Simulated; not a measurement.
# What other settings do to the phonons of WS2 monolayer (2H)

Wanted: the effect of changed and faulty phonon settings on WS2 monolayer (2H).

Calculated with an electronic-structure code; DFT LDA, scalar-relativistic, plane waves, PAW.

**1. The structure**

The cell holds 3 atoms: 1 W and 2 S. Cell: a = 3.125 Å, b = 3.125 Å, c = 30.000 Å, α = 90.0°, β = 90.0°, γ = 120.0°. Vacuum lies along c.

**2. Zone-centre response**

The cell comes from relaxations at this level that are not shown. The zone centre comes first: it holds the modes that light can see, as far as symmetry allows. The response to a homogeneous field gives the Born charges and the dielectric tensor, and its change with displacement the Raman tensors.

input.yaml reads:

```yaml
crystal:
  lattice:
    - [3.1253343072, 0.0, 0.0]
    - [-1.5626671536, 2.7066189054, 0.0]
    - [0.0, 0.0, 30.0]
  atoms:
    - { symbol: W, position: [0.3333333333, 0.6666666667, 0.3333333333] }
    - { symbol: S, position: [0.6666666667, 0.3333333333, 0.385351374] }
    - { symbol: S, position: [0.6666666667, 0.3333333333, 0.2813152927] }
  periodic: [true, true, false]
kpoints:
  mp_grid: { grid: [12, 12, 1] }
hamiltonian:
  xc: lda
scf:
  occupations: { method: fixed }
output:
  eigenvalues: true
phonons:
  method: dfpt
  dielectric: true
  raman: true
```

On the command line:

```
> dft run input.yaml --threads 8 --pin off --max-ram 14336MiB --backend cpu --events-out ev --progress --plain --runs-dir out
```

Numbers of over 12 decimals in the logs are rounded to 6 here.

The program printed:

```text
Warning: phonons.dielectric: true without phonons.rigid_motions: the static dielectric tensor ε⁰ will be withheld (ε∞, Z* and the rows of modes are given); for a crystal or a slab, whose only rigid motions are the translations, set phonons.rigid_motions: translations
Engine: dft, x86_64-unknown-linux-gnu
Pseudopotentials: kind: paw
Pseudopotential: W, paw, valence charge 14, recommended cutoff 420 eV (normal), W.paw
Pseudopotential: S, paw, valence charge 6, recommended cutoff 420 eV (normal), S.paw
Functional definition: SPW92
  exchange = slater_x
  correlation = pw_c
Crystal: 3 atoms, lattice volume = 253.773 Å³
Basis set: ecut = 420 eV, 4925 PW (Γ), exchange–correlation on 48×48×432 points (8 copies of the dense FFT grid, shifted against one another)
Bands: 17, of which v1, the nominal top of the filled ones, is band 13 counted from 1 (12 counted from 0)
Symmetry: 12 space group operations
k-points: 43 of 144 (irreducible under 2 space group operations, time reversal used)
Non-local potential: W, projectors of the file, l = 0: 3, l = 1: 2, l = 2: 2, l = 3: 1
Non-local potential: S, projectors of the file, l = 0: 2, l = 1: 2, l = 2: 2
PAW form: soft (Blöchl's): semilocal exchange-correlation on the pseudo side does not see the compensation charge
PAW frozen core: W, regenerated for the run's functional, and the local potential with it (the file was generated under x = pbe(κ = 0.804, μ = 0.219515), c = pbe(β = 0.066725))
PAW frozen core: S, regenerated for the run's functional, and the local potential with it (the file was generated under x = pbe(κ = 0.804, μ = 0.219515), c = pbe(β = 0.066725))
PAW one-centre angular grid: W, 590 points (default); XC on 64 Gauss nodes
PAW one-centre angular grid: S, 110 points (default); XC on 64 Gauss nodes
Initial density: superposition of atomic densities (neutral atoms: chi_scale 0, normalization atom), corrected by the library's trained network
Initial wavefunctions: pseudopotential atomic-orbital guess
Functional: x = slater, c = lda
SCF iter   1: F=—  HF=-11871.604110 eV  |F-HF|=—  |Δ(HF+E_count)|=         —  Δρ=5.31e-3  dr2=1.66e-1  ethr=1.77e-3  ⟨swp⟩=7.9  Hψ=5135  notcnv=0  defer=80
preconditioner: auto → none  [insulator: Δε(μ)=1.958 eV  Ē_g=8.823 eV  n_scr=16 (ndim 8)  ℏωp=9.9 eV  f_vac=0.765  ε∞_Penn≈2.3]
SCF iter   2: F=—  HF=-11871.674826 eV  |F-HF|=—  |Δ(HF+E_count)|=   7.07e-2  Δρ=7.74e-3  dr2=5.77e-1  ethr=6.37e-4  ⟨swp⟩=5.1  Hψ=2369  notcnv=0  defer=81  recentre
SCF iter   3: F=—  HF=-11871.581707 eV  |F-HF|=—  |Δ(HF+E_count)|=   9.31e-2  Δρ=1.90e-3  dr2=5.15e-3  ethr=6.37e-4  ⟨swp⟩=4.6  Hψ=1564  notcnv=0  defer=86
SCF iter   4: F=—  HF=-11871.583324 eV  |F-HF|=—  |Δ(HF+E_count)|=   1.62e-3  Δρ=5.36e-4  dr2=6.44e-4  ethr=1.98e-5  ⟨swp⟩=3.9  Hψ=2195  notcnv=0  defer=86
SCF iter   5: F=—  HF=-11871.583331 eV  |F-HF|=—  |Δ(HF+E_count)|=   6.21e-6  Δρ=1.99e-4  dr2=7.86e-5  ethr=2.48e-6  ⟨swp⟩=3.3  Hψ=1636  notcnv=0  defer=86
SCF iter   6: F=—  HF=-11871.583314 eV  |F-HF|=—  |Δ(HF+E_count)|=   1.70e-5  Δρ=3.29e-5  dr2=5.63e-6  ethr=3.02e-7  ⟨swp⟩=3.0  Hψ=1526  notcnv=0  defer=86
SCF iter   7: F=—  HF=-11871.583312 eV  |F-HF|=—  |Δ(HF+E_count)|=   1.84e-6  Δρ=1.37e-5  dr2=5.31e-7  ethr=2.17e-8  ⟨swp⟩=3.9  Hψ=1597  notcnv=0  defer=84
SCF iter   8: F=—  HF=-11871.583307 eV  |F-HF|=—  |Δ(HF+E_count)|=   5.03e-6  Δρ=5.55e-6  dr2=7.54e-8  ethr=2.04e-9  ⟨swp⟩=2.9  Hψ=1544  notcnv=0  defer=78
SCF iter   9: F=—  HF=-11871.583307 eV  |F-HF|=—  |Δ(HF+E_count)|=   2.62e-8  Δρ=6.28e-7  dr2=8.66e-10  ethr=2.90e-10  ⟨swp⟩=3.3  Hψ=1660  notcnv=0  defer=78
SCF iter  10: F=-11871.583307 eV  HF=-11871.583307 eV  |F-HF|=3.82e-11  |Δ(HF+E_count)|=  8.37e-11  Δρ=1.33e-7  dr2=3.49e-11  ethr=1.00e-12  ⟨swp⟩=22.4  Hψ=9715  notcnv=0
SCF 1 converged in 10 iterations: F = -11871.583307 eV  dr2 = 3.49e-11
  greatest PAW one-centre occupation: 1.000 electrons in one spin orbital (limit 2), on the W atom at site 0 (counted from 0), in its partial waves of l = 0
DFPT response loops at Γ: preconditioner auto → none (the input reference at scf.mixing.eps_inf says where Resta's filter doesn't serve); β = 0.50; Broyden in place of MSR1
── the response to a field inside a basis, on 18×18×2 k-points: an SCF that follows is theirs, and a resumed run solves both again ──
Bands: 14, of which v1, the nominal top of the filled ones, is band 13 counted from 1 (12 counted from 0)
k-points: 90
Initial density: handed on by an earlier stage of this run
Initial wavefunctions: pseudopotential atomic-orbital guess (no wavefunctions were taken with the density)
Eigensolver: Dense (90 Hₖ)
SCF iter   1: F=—  HF=-11871.577314 eV  |F-HF|=—  |Δ(HF+E_count)|=         —  Δρ=7.84e-5  dr2=3.32e-6  ethr=1.00e-1
preconditioner: auto → none  [insulator: Δε(μ)=2.024 eV  Ē_g=7.925 eV  n_scr=16 (ndim 8)  ℏωp=9.9 eV  f_vac=0.765  ε∞_Penn≈2.6]
SCF iter   2: F=—  HF=-11871.577314 eV  |F-HF|=—  |Δ(HF+E_count)|=   5.41e-7  Δρ=3.85e-5  dr2=9.10e-7  ethr=1.28e-8
SCF iter   3: F=—  HF=-11871.577315 eV  |F-HF|=—  |Δ(HF+E_count)|=   1.11e-6  Δρ=2.45e-5  dr2=5.80e-6  ethr=3.50e-9  recentre
SCF iter   4: F=—  HF=-11871.577314 eV  |F-HF|=—  |Δ(HF+E_count)|=   9.23e-7  Δρ=1.52e-6  dr2=2.04e-9  ethr=3.50e-9
SCF iter   5: F=-11871.577314 eV  HF=-11871.577314 eV  |F-HF|=1.09e-11  |Δ(HF+E_count)|=  2.15e-10  Δρ=1.79e-7  dr2=4.43e-11  ethr=7.86e-12
SCF 1 converged in 5 iterations: F = -11871.577314 eV  dr2 = 4.43e-11
DFPT response loops at Γ: mixed as the last ones told, above
DFPT response loops at Γ: mixed as the last ones told, above
SCF converged after 10 iterations
Free energy (F): -11871.583307 eV
Harris-Foulkes:  -11871.583307 eV  (|F-HF|=3.82e-11)
Internal energy: -11871.583307 eV  (E = F + TS)
E sigma→0 (E₀):  -11871.583307 eV
Fermi energy:    -5.945432 eV
--- Per-component energies (eV) ---
  E_band       = -628.350434
  E_kinetic    = 669.984978
  E_local      = -45494.145864  (includes V_loc(G=0)·N_el)
  E_nonlocal   = 65.256992
  E_hartree    = 22344.495086
  E_xc         = -459.453246
  E_vxc        = -416.836319  (∫ρ·V_xc dr)
  E_paw        = -9447.479667  (= ΣΔE_a)
  E_vpaw       = -141.600238  (= ΣTr[D̂ρ^β])
  E_aug_tail   = -0.000067  (compensation charges beyond the density's cutoff)
  E_ewald      = 20449.168934
  E_core_change = 0.589548  (= ΣΔE_core)
  E_smearing   = -0.000000  (= −TS)
  E_closure    = -0.000000  (closes the sum)
  Σ components = -11871.583307   (vs F -11871.583307, Δ=0.00e0)
--- Band table (eV; the first three rows and the last of 43) ---
  k-point 0: bands = [... 9 lower, -8.1467, -7.5028, -7.5028, -6.1017, -2.8918, -2.8918, -2.6978, -2.6978]
  k-point 1: bands = [... 9 lower, -8.5479, -7.6961, -7.3077, -6.1438, -3.0349, -3.0098, -2.8130, -2.6631]
  k-point 2: bands = [... 9 lower, -8.3491, -8.1440, -7.2979, -6.3762, -3.5343, -3.0611, -3.0162, -2.1433]
  k-point 42: bands = [... 9 lower, -9.5789, -9.3182, -7.8243, -6.5595, -3.4208, -2.4980, -2.4138, -0.5890]
--- Phonons (Γ-DFPT): 4 representative perturbations + reference, on 43 of 144 k-points (Σ response iterations 23) ---
  k mesh reduced under 2 symmetry operations, with k and −k counted as one. Each operation leaves every solved perturbation unchanged. A smaller set is not considered because the run solves the response to a homogeneous field
  ASR residual: 4.779e-4 → 0.000e0 eV/Å²; symmetrization residual: 1.287e-5 eV/Å²
  ASR residual per site (eV/Å²): 4.78e-4 1.06e-5 1.06e-5
  Γ frequencies (cm⁻¹): 0.00 0.00 0.00 299.40 299.40 360.75 360.75 421.20 442.80
  ε∞ (high-frequency dielectric tensor):
        3.576515     0.000000    -0.000000
        0.000000     3.576515    -0.000000
       -0.000000    -0.000000     1.170630
  α∞ (the layer's polarisability for a field applied outside it; Å, Gaussian; ε∞ is over the cell's 30.000 Å):
        6.150977     0.000000    -0.000000
        0.000000     6.150977    -0.000000
       -0.000000    -0.000000     0.407350
  ε⁰ (static dielectric tensor): not given — the deck does not say what the cell's rigid motions are, and on a molecule in a box or a wire the rigid rotations would enter the sum over the modes at Γ. For a crystal or a slab, whose only rigid motions are the translations, set phonons.rigid_motions: translations.
  Born effective charges Z* (e; rows j = field, columns β = displacement):
    site 0:
        -0.70679   -0.00000    0.00000
        -0.00000   -0.70679    0.00000
         0.00000    0.00000   -0.06688
    site 1:
         0.35339    0.00000    0.00000
         0.00000    0.35339    0.00000
         0.00000    0.00000    0.03344
    site 2:
         0.35339    0.00000   -0.00000
         0.00000    0.35339   -0.00000
        -0.00000   -0.00000    0.03344
  Z* charge neutrality: 9.000e-4 e pre-enforcement
  solved inside a basis spanned on kpoints, on 18×18×2 k-points transformed towards the longest dipole: ε∞ is read to err by 9.6e-3, Z* by 1.5e-2 e (field_mesh: kpoints solves on kpoints); Z* is corrected for what the basis lacks
  Raman tensors (in the event stream and the table raman_tensors.tsv): an entry may err by 2.1e-2 Å², one of the second-order susceptibility by 4.8e-3 pm/V (basis, points and sum rule); their sum over the sites missed zero by 8.082e-5 Å² ahead of its enforcement
  optical modes at Γ without the LO–TO term, one row a degenerate level:
      ω (cm⁻¹)  modes    IR ((D/Å)²/amu)  static Raman (Å⁴/amu)  depolarisation
        299.40      2             0.0000                 0.0207           0.750
        360.75      2             0.4849               252.9155           0.750
        421.20      1             0.0000                63.9887           0.096
        442.80      1             0.0022                 0.0000               —
```

The job ended after 3.9 min (8 threads of AMD EPYC 7R43, shared host; peak memory 2.7 GiB).

In the SCF lines HF is the Harris–Foulkes energy and dr2 the Hartree energy of the density residual, in eV; the loop may stop once dr2 is under the threshold and the program's other checks hold. Hψ counts applications of the Hamiltonian.

This step gave:

```
gap on the k-mesh                                       : 1.987 eV
sum-rule residual before enforcement                    : 4.78e-4 eV/Å²
miss of the charge sum rule                             : 9.00e-4 e
estimated error of the dielectric tensor                : 0.009620
estimated error of the Born charges                     : 0.01497 e
point group                                             : -6m2
area per atom                                           : 2.82 Å²
highest optical mode at the zone centre (no LO-TO term) : 442.8 cm⁻¹
lowest optical zone-centre mode                         : 299.4 cm⁻¹
largest Born charge (third of the trace)                : -0.4935 e
```

Without the LO-TO term. Patterns of degenerate modes are one choice out of their space. Modes at Γ, with each element's share of the kinetic energy:

```tsv
mode	frequency (cm⁻¹)	symmetry	W %	S %
1	0.0	acoustic	74	26
2	0.0	acoustic	74	26
3	0.0	acoustic	74	26
4	299.4	E''	0	100
5	299.4	E''	0	100
6	360.8	E'	26	74
7	360.8	E'	26	74
8	421.2	A1'	0	100
9	442.8	A2''	26	74
```

Displacements in mode 5 (299.4 cm⁻¹), the largest set to 1:
```
W1   0.00  0.00  0.00
S2   0.01  1.00  0.00
S3  -0.01 -1.00  0.00
```

Displacements in mode 7 (360.8 cm⁻¹), the largest set to 1:
```
W1   0.00 -0.35  0.00
S2   0.00  1.00  0.00
S3   0.00  1.00  0.00
```

Before it was imposed, the acoustic sum rule was missed by 4.8e-4 eV/Å² and the charge sum rule by 9.0e-4 e. Small misses are needed for a sound result but don't prove that mesh and cutoff are converged. The lowest optical mode is real, 299 cm⁻¹.

**3. Response at finite wavevector**

Stability and thermal properties need the whole zone. Linear response on a 6×6×1 q mesh gives force constants as far as a supercell of that size would, and the tensors from the zone-centre run are typed in so that the long-range dipole term is interpolated apart.

input.yaml, the sections that differ from step 2:

```yaml
phonons:
  method: dfpt
  qmesh: [6, 6, 1]
  temperatures: { t_max: 1000, t_step: 50 }
  qpath:
    path:
      - [0.0, 0.0, 0.0]
      - [0.5, 0.0, 0.0]
      - [0.33333333, 0.33333333, 0.0]
      - [0.0, 0.0, 0.0]
    npoints: 10
  isolated: true
  non_analytic_term:
    high_frequency_dielectric_tensor: [[3.5765, 0.0, 0.0], [0.0, 3.5765, 0.0], [0.0, 0.0, 1.1706]]
    born_effective_charges:
      - { species: W, tensor: [[-0.7068, 0.0, 0.0], [0.0, -0.7068, 0.0], [0.0, 0.0, -0.0669]] }
      - { species: S, tensor: [[0.3534, 0.0, 0.0], [0.0, 0.3534, 0.0], [0.0, 0.0, 0.0334]] }
      - { species: S, tensor: [[0.3534, 0.0, 0.0], [0.0, 0.3534, 0.0], [0.0, 0.0, 0.0334]] }
    source: "zone-centre run at this cell"
# crystal, kpoints, hamiltonian, scf, output: as in step 2
```

The program printed:

```text
Warning: phonons: the dynamical matrix that this run interpolates holds no multipole term above the dipole-dipole one, and a site of this crystal is no centre of inversion, so its interpolated transverse optical and acoustic branches and sound speeds can stay off near Gamma, and the density of states and the thermodynamics with them. What a run solves at a wave vector of phonons.qpoints, Gamma apart, where the deck admits one, is free of this, and under fd what a larger phonons.supercell samples
[...]
Crystal: 3 atoms, lattice volume = 253.773 Å³
Basis set: ecut = 420 eV, 4925 PW (Γ), exchange–correlation on 48×48×432 points (8 copies of the dense FFT grid, shifted against one another)
Bands: 17, of which v1, the nominal top of the filled ones, is band 13 counted from 1 (12 counted from 0)
Symmetry: 12 space group operations
k-points: 19 of 144 (time reversal used)
[...]
SCF iter   1: F=—  HF=-11871.604132 eV  |F-HF|=—  |Δ(HF+E_count)|=         —  Δρ=5.31e-3  dr2=1.66e-1  ethr=1.77e-3  ⟨swp⟩=7.7  Hψ=2260  notcnv=0  defer=34
[...]
SCF iter  11: F=-11871.583307 eV  HF=-11871.583307 eV  |F-HF|=2.18e-11  |Δ(HF+E_count)|=    0.00e0  Δρ=2.49e-8  dr2=4.98e-12  ethr=1.00e-12  ⟨swp⟩=19.9  Hψ=3760  notcnv=0
SCF 1 converged in 11 iterations: F = -11871.583307 eV  dr2 = 4.98e-12
[...]
NSCF: frozen V_eff on 19 k-points
[...]
DFPT response loops at q = (0, 0, 0) (fractional): preconditioner auto → none (the input reference at scf.mixing.eps_inf says where Resta's filter doesn't serve); β = 0.50; Broyden in place of MSR1
[...]
SCF converged after 11 iterations
Free energy (F): -11871.583307 eV
[...]
Internal energy: -11871.583307 eV  (E = F + TS)
E sigma→0 (E₀):  -11871.583307 eV
Fermi energy:    -5.945430 eV
[...]
--- Band table (eV; the first three rows and the last of 19) ---
  k-point 0: bands = [... 9 lower, -8.1467, -7.5028, -7.5028, -6.1017, -2.8918, -2.8918, -2.6978, -2.6978]
  k-point 1: bands = [... 9 lower, -8.5479, -7.6961, -7.3077, -6.1438, -3.0349, -3.0098, -2.8130, -2.6631]
  k-point 2: bands = [... 9 lower, -8.3491, -8.1440, -7.2979, -6.3762, -3.5343, -3.0611, -3.0162, -2.1433]
  k-point 18: bands = [... 9 lower, -9.8078, -9.2483, -8.3240, -5.9454, -3.9585, -2.6497, -1.7060, -0.0572]
--- Phonons (Γ-DFPT): 4 representative perturbations + reference (Σ response iterations 19) ---
  ASR residual: 5.600e-5 → 0.000e0 eV/Å²; symmetrization residual: 4.440e-6 eV/Å²
  ASR residual per site (eV/Å²): 5.60e-5 3.41e-5 3.41e-5
  Γ frequencies (cm⁻¹): 0.00 0.00 0.00 299.40 299.40 360.75 360.75 421.20 442.80
--- Phonons (arbitrary-q DFPT): 7 irreducible q on the 6×6×1 mesh ---
  q = [0.0000, 0.0000, 0.0000] (star 1, of the zone-centre solve; hermiticity 2.59e-7, symmetrization 4.69e-13): -0.00 -0.00 0.00 299.40 299.40 360.75 360.75 421.20 442.80
  q = [0.0000, 0.1667, 0.0000] (star 6, 6 solved perturbations on 78 of 144 k-point pairs; hermiticity 4.66e-7, symmetrization 5.40e-10): 39.59 70.46 107.91 307.47 321.12 357.51 359.78 417.40 422.02
[...]
q = [0.1667, 0.1667, 0.0000] (star 6, 4 solved perturbations in 444 linear systems a pass and spin channel, the states on 144 of 144 k-point pairs; hermiticity 3.54e-7, symmetrization 5.84e-11): 90.35 120.17 151.04 320.39 343.80 353.67 359.72 391.65 412.84
[...]
sum rule: each row above includes the acoustic sum rule's correction from the zone centre's row sums; it moved no ω² by more than (0.54 cm⁻¹)²
  mesh force constants: q→R imaginary residual 1.28e-16; ASR residual 5.600e-5 → 0.000e0 eV/Å²; symmetrization residual 2.487e-14 eV/Å²
  interpolated dispersion: 31 rows × 9 modes
  density of states and harmonic sums: on the 24×24×1 q-mesh, interpolated from the force constants of a 6×6×1 supercell (with the dipole–dipole term of supplied tensors)
  largest difference from the sums on the solved wave vectors: F 2.71e-2 eV, S 3.38e-5 and C_V 6.73e-6 eV/K
  zero-point energy: 0.158810 eV/cell   skipped modes (ω ≤ 0): 3   left out of the sums: 5.79e-4 of the cell's modes: C_V's classical limit lies that fraction below 3 k_B per atom; for a crystal, a wire or a layer, F and S can be off by more, and a phonons.interpolated_qmesh denser along its periods is the remedy for the sampling
```

Elapsed: 6 min, on 8 threads; peak memory 1.7 GiB; 43 min of CPU time.

Numbers from this step:

* sum-rule residual before enforcement: 5.60e-5 eV/Å²
* lowest frequency on the path: 0 cm⁻¹
* highest frequency on the path or at a solved wavevector: 442.8 cm⁻¹
* mean frequency: 284.7 cm⁻¹
* lowest mode on the q mesh (acoustic modes at Γ apart): 39.59 cm⁻¹
* zero-point energy per atom: 52.94 meV
* heat capacity at 300 K: 21.00 J/(mol atoms K)
* vibrational entropy at 300 K: 22.72 J/(mol atoms K)
* edges of the widest gap between branches, on path and mesh: 186.1, 299.4 cm⁻¹

Frequencies (cm⁻¹) solved at each irreducible wavevector; negative means imaginary. Frequencies by wavevector, by row:

```tsv
q in reciprocal lattice units	star	mode 1	mode 2	mode 3	mode 4	mode 5	mode 6	mode 7	mode 8	mode 9
0 0 0	1	0	0	0	299.4	299.4	360.8	360.8	421.2	442.8
0 0.1667 0	6	39.6	70.5	107.9	307.5	321.1	357.5	359.8	417.4	422
0 0.3333 0	6	109.8	117.6	167.6	319.9	350.5	351.8	363.6	381.7	413
0 -0.5 0	3	131.4	142.9	180.3	324.9	347.6	352.1	371	373.8	410.5
0.1667 0.1667 0	6	90.3	120.2	151	320.4	343.8	353.7	359.7	391.6	412.8
0.1667 0.3333 0	12	136.9	146.4	172.8	335	352.1	352.9	365.3	369.7	405.7
0.3333 0.3333 0	2	145.5	147.8	186.1	342.4	353.4	356.6	362.4	367.2	398
```

Symmetry leaves 7 wavevectors to solve. The lowest mode among them, the acoustic zeros apart, lies at q = (0, 0.167, 0) and is real, 39.6 cm⁻¹.

**4. Test: Anderson mixing at beta 1.5**

The change under test: Anderson mixing at beta 1.5. Strong mixing can keep the SCF from settling. Against the base run the input also has no typed dielectric and Born tensors, no q mesh and a cap on SCF iterations.

input.yaml, the sections that differ from step 3:

```yaml
scf:
  occupations: { method: fixed }
  max_iter: 90
  mixing: { algorithm: anderson, beta: 1.5, ndim: 1, preconditioner: none }
phonons:
  method: dfpt
# crystal, kpoints, hamiltonian, output: as in step 3
```

The program printed:

```text
Error: invalid value for `scf.mixing.beta`: must be finite and in (0, 1]; got 1.5
```

Run time: 0.06 s. Hardware: 8 threads; peak memory 0.044 GiB.

The program refused the input before any cycle.

The program's message: “Error: invalid value for `scf.mixing.beta`: must be finite and in (0, 1]; got 1.5”

The fault put into the input: mixing far too strong.

[end of part 1 of 2]

[Logs are printed without paths, hosts, clocks, repeated set-up lines and the standing remarks that a program may print on its own settings, such as how far it seeks lower states.]

[Hosts, paths, dates, database ids (printed as entryN), source tags and the programs' standing remarks are cut or masked in the printed files.]
